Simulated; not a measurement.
# HfTe2 monolayer (2H): modes against uniaxial strain along a, the zigzag direction, with the width clamped, part 3 of 3

Aim: how do the optical modes of HfTe2 monolayer (2H) shift and split under this strain?

DFT LDA, scalar-relativistic, plane waves, PAW; PAW set soft_1.

So far, highest optical mode at the zone centre (no LO-TO term) (cm⁻¹): step 4 (modes at rest) 183; step 6 (strain 1 %) 181.

## Step 7: Relaxation of a member: uniaxial strain of +5 % along a, the zigzag direction, with the width clamped

The cell takes a uniaxial strain of +5 % along a, the zigzag direction, with the width clamped. The cell is held, and the atoms relax in it.

Contents of input.yaml:

```yaml
crystal:
  lattice:
    - [3.9920169356, 0.0, 0.0]
    - [-1.9960084678, 3.2925600749, 0.0]
    - [0.0, 0.0, 31.0]
  atoms:
    - { symbol: Hf, position: [0.330033655, 0.6600673101, 0.3225806452] }
    - { symbol: Te, position: [0.6683165058, 0.3366330115, 0.3809302263] }
    - { symbol: Te, position: [0.6683165058, 0.3366330115, 0.2642310641] }
  periodic: [true, true, false]
kpoints:
  mp_grid: { grid: [12, 12, 1] }
hamiltonian:
  xc: lda
  pseudopotentials: { kind: paw, paw: { folder: soft_1 }, xc_functional: pbe }
scf:
  occupations: { method: gaussian, width: 0.02 }
output:
  forces: true
  stress: true
  eigenvalues: true
relax:
  adjacent_minimum: "off"
  f_tol: 0.001
  max_steps: 60
```

On the command line:

```sh
> dft run input.yaml --threads 4 --pin off --max-ram 16384MiB --backend cpu --events-out ev --progress --plain --runs-dir out
```

Numbers of over 12 decimals in the logs are rounded to 6 here.

The log of the run:

```text
[...]
Crystal: 3 atoms, lattice volume = 407.463 Å³
Basis set: ecut = 420 eV, 8023 PW (Γ)
Bands: 35, of which v1, the nominal top of the filled ones, is band 29 counted from 1 (28 counted from 0)
Symmetry: 4 space group operations
[...]
k-points: 43 of 144 (time reversal used)
[...]
--- Relaxed structure (5 steps of the walk, 4 accepted, 0 SCFs on fresh bases) ---
  F+E_penalty+E_count = -29133.79095768 eV   max|allowed force component| = 1.910e-4 eV/Å
  cell:  # Å, volume = 407.4626 Å³
    - [3.9920169356, 0.0, 0.0]
    - [-1.9960084678, 3.2925600749, 0.0]
    - [0.0, 0.0, 31.0]
  atoms:
    - { symbol: Hf, position: [0.329322, 0.658644, 0.3225806452] }
    - { symbol: Te, position: [0.668672, 0.337345, 0.380761] }
    - { symbol: Te, position: [0.668672, 0.337345, 0.264400] }
[key lines of the parts left out:]
SCF converged after 4 iterations
Free energy (F): -29133.790958 eV
Fermi energy:    -5.558918 eV
P = ½ c Tr σ = -1.9925 N/m
```

Elapsed: 57 s, on 4 threads of Arm Neoverse V2, shared host; peak memory 0.96 GiB.

Relaxation path:

```csv
step,energy less that of the first step (eV),largest force component (eV/Å)
1,0.0000,0.0593
2,0.0010,0.1296
3,-0.0004,0.0152
4,-0.0004,0.0002
5,-0.0004,0.0002
```

Relaxation step 2 was tried and not accepted.

The run keeps the 4 symmetry operations that it works with, so distortions that break them were not tested.

Final coordinates:

```xyz
3
Lattice="3.9920 0.0000 0.0000 -1.9960 3.2926 0.0000 0.0000 0.0000 31.0000" Properties=species:S:1:pos:R:3
Hf    0.0000    2.1686   10.0000
Te    1.9960    1.1107   11.8036
Te    1.9960    1.1107    8.1964
```

This step gave:

```
gap on the k-mesh : 0.1634 eV
area per atom     : 4.381 Å²
```

The largest force component left is 0.19 meV/Å.

## Step 8: Modes of this member: uniaxial strain of +5 % along a, the zigzag direction, with the width clamped

The zone-centre modes follow for uniaxial strain of +5 % along a, the zigzag direction, with the width clamped.

input.yaml, the sections that differ from step 7:

```yaml
crystal:
  lattice:
    - [3.9920169356, 0.0, 0.0]
    - [-1.9960084678, 3.2925600749, 0.0]
    - [0.0, 0.0, 31.0]
  atoms:
    - { symbol: Hf, position: [0.329321753, 0.6586435061, 0.3225806452] }
    - { symbol: Te, position: [0.6686724568, 0.3373449135, 0.3807611314] }
    - { symbol: Te, position: [0.6686724568, 0.3373449135, 0.264400159] }
  periodic: [true, true, false]
output:
  eigenvalues: true
phonons:
  method: dfpt
# kpoints, hamiltonian, scf: as in step 7
# relax: removed
```

The log of the run:

```text
[...]
Crystal: 3 atoms, lattice volume = 407.463 Å³
Basis set: ecut = 420 eV, 8023 PW (Γ), exchange–correlation on 54×54×432 points (8 copies of the dense FFT grid, shifted against one another)
Bands: 35, of which v1, the nominal top of the filled ones, is band 29 counted from 1 (28 counted from 0)
Symmetry: 4 space group operations
[...]
k-point 2: bands = [... 25 lower, -6.9014, -6.7905, -6.4874, -5.9578, -4.5435, -2.6801, -2.6184, -2.5727, ... 2 higher]
  k-point 42: bands = [... 25 lower, -8.3934, -7.7782, -7.5440, -6.2719, -4.7805, -3.0439, -2.5556, -1.9126, ... 2 higher]
[...]
ASR residual: 2.646e-4 → 0.000e0 eV/Å²; symmetrization residual: 1.552e-5 eV/Å²
[...]
ASR residual per site (eV/Å²): 1.88e-4 2.65e-4 5.23e-5
  Γ frequencies (cm⁻¹): 0.00 0.00 0.00 43.94 57.26 122.90 135.10 158.33 172.83
[...]
[key lines of the parts left out:]
SCF converged after 12 iterations
Free energy (F): -29133.790942 eV
Fermi energy:    -5.558939 eV
```

The job ended after 2.5 min (4 threads; peak memory 2 GiB).

Numbers from this step:

| Item | Value |
| --- | --- |
| sum-rule residual before enforcement | 2.65e-4 eV/Å² |
| highest optical mode at the zone centre (no LO-TO term) | 172.8 cm⁻¹ |
| lowest optical zone-centre mode | 43.94 cm⁻¹ |

Without the LO-TO term. Patterns of degenerate modes are one choice out of their space. Modes at Γ, with each element's share of the kinetic energy:

```csv
mode,frequency (cm⁻¹),symmetry,Hf %,Te %
1,0.0,acoustic,41,59
2,0.0,acoustic,41,59
3,0.0,acoustic,41,59
4,43.9,B1,0,100
5,57.3,A2,0,100
6,122.9,A1,59,41
7,135.1,B2,59,41
8,158.3,A1,0,100
9,172.8,B1,59,41
```

The lowest optical mode is real, 43.9 cm⁻¹, and the highest lies at 172.8 cm⁻¹.

For the highest optical mode at the zone centre (no LO-TO term), step 4 gave 183 cm⁻¹; this run, with strain 5 %, gives 173 cm⁻¹ (-6 %).

## Step 9: All members side by side

The members are set side by side, also those not shown above.

Energies are extrapolated to zero smearing, and E0 is that at rest; members with a gap under 0.05 eV are left out; the cell is clamped and the atoms are relaxed; all runs use 12×12×1 k points and Gaussian smearing of 0.02 eV. State of the crystal along the series:

```csv
strain (%),E - E0 (meV/atom),gap on mesh (eV)
0,0,0.1095
1,0.8283,0.1132
2,3.255,0.1211
3,7.204,0.1325
4,12.6,0.1467
5,19.36,0.1634
```

Optical modes are counted from below at rest and tracked from member to member by their patterns, and modes that stay within 0.3 cm⁻¹ of each other stand once; labels, where given, are those at rest, then, where named, those of the strained cell; members with a gap under 0.05 eV are left out; the cell is clamped and the atoms are relaxed; all runs use 12×12×1 k points and Gaussian smearing of 0.02 eV. Optical modes along the series:

```csv
strain (%),optical mode 1 E'' single part (cm⁻¹),optical mode 2 E'' to A2 single part (cm⁻¹),optical mode 3 E' to A1 single part (cm⁻¹),optical mode 4 E' single part (cm⁻¹),optical mode 5 A1' to A1 (cm⁻¹),optical mode 6 A2'' (cm⁻¹)
0,59.87,59.87,124.2,124.2,160.3,183
1,57.08,60,123.6,128.8,159.9,181.2
2,54.14,59.77,123.2,131.6,159.5,179.3
3,51,59.23,123,133.5,159.1,177.2
4,47.62,58.39,123,134.6,158.7,175
5,43.94,57.26,122.9,135.1,158.3,172.8
```

## Step 10: Outcome

```json
{
 "members": "6",
 "highest optical mode at the zone centre (no LO-TO term), at rest": "183.0 cm⁻¹"
}
```

What this shows: The strain lowers the symmetry: the level at 124.2 cm⁻¹ splits, into 122.9 and 135.1 cm⁻¹ at +5 %. The width is clamped, so the contraction across the strain that a free sheet shows is left out. At strain (%) -3, -2 and -1 the gap on the mesh is under 0.05 eV, where mesh and smearing no longer suit, so these members are left out. These are harmonic frequencies at zero temperature: anharmonic shifts, linewidths and thermal expansion are left out. Spin-orbit coupling is left out, which can matter for the heavy elements here. The starting cell was built on a prototype and not taken from a measurement. The PAW files were made for PBE; the program adapts parts of them to the functional of the run, but their partial waves stay those of PBE, an approximation that was not tested in this session. Only the zone centre was solved, so an instability at another wavevector cannot show here. In a sheet the LO-TO splitting vanishes at the zone centre, so no such term is missing here.

[Logs are printed without paths, hosts, clocks, repeated set-up lines and the standing remarks that a program may print on its own settings, such as how far it seeks lower states.]

[Hosts, paths, dates, database ids (printed as entryN), source tags and the programs' standing remarks are cut or masked in the printed files.]
